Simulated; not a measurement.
System: GaAs wire along [110], 8 atoms a period, H-terminated.

The structure is that after relaxation.

The cell holds 16 atoms: 8 H, 4 Ga and 4 As. Its edges and angles: a = 15.795 Å, b = 13.446 Å, c = 4.559 Å, α = 90.0°, β = 90.0°, γ = 90.0°. Vacuum lies along a and b. The structure's axis is c.

```xyz
16
Lattice="15.7950 0.0000 0.0000 0.0000 13.4460 0.0000 0.0000 0.0000 4.5589" Properties=species:S:1:pos:R:3
H     6.5047    3.2779    0.0000
Ga    7.1504    4.7055    0.0000
H     3.7528    8.1246    2.2795
H     3.7528    5.3214    2.2795
Ga    4.4460    6.7230    2.2795
As    8.4648    8.6917    2.2795
As    8.4648    4.7543    2.2795
H     9.4804    9.8348    2.2795
H     9.4804    3.6112    2.2795
Ga    9.8973    6.7230    2.2795
As    5.7846    6.7230    0.0000
H     6.5047   10.1681    0.0000
Ga    7.1504    8.7405    0.0000
As   11.1829    6.7230    0.0000
H    12.2046    7.8538    0.0000
H    12.2046    5.5922    0.0000
```

Level of theory: DFT PBE, plane waves, PAW; relaxation at a fixed period. Settings: stretch 1.1, cutoff 420 eV, 1×1×14 k-mesh, Fermi-Dirac occupations, smearing width 0.05 eV, PAW set soft 2. Values taken over the cell's volume include its vacuum.

**Question.** Give the electronic bands at this level of theory.

The 120 valence electrons fill 60 bands exactly, which allows a gap. On this path the gap is indirect, 1.27 eV, with the valence top between Γ and Z and the conduction bottom at Γ. The least direct gap is 1.39 eV.

Electronic bands along the path, in eV, zero at the Fermi level:

```
  point  band 57  band 58  band 59  band 60  band 61  band 62  band 63  band 64
      Γ    -1.61    -1.48    -1.19    -0.79     0.60     1.24     1.47     1.85
halfway    -1.64    -1.56    -1.46    -0.78     2.11     2.75     2.76     2.93
      Z    -2.16    -1.87    -1.41    -1.37     2.54     2.80     2.93     3.13
```

Cost of the run (relaxation of atoms and bands, PBE, GaAsH2, 16 atoms, k-mesh 1×1×14, cutoff 420 eV): 3.3 min of wall time on 4 threads of Arm Neoverse N1, shared host.

[Logs are printed without paths, hosts, clocks, repeated set-up lines and the standing remarks that a program may print on its own settings, such as how far it seeks lower states.]

[Hosts, paths, dates, database ids (printed as entryN), source tags and the programs' standing remarks are cut or masked in the printed files.]
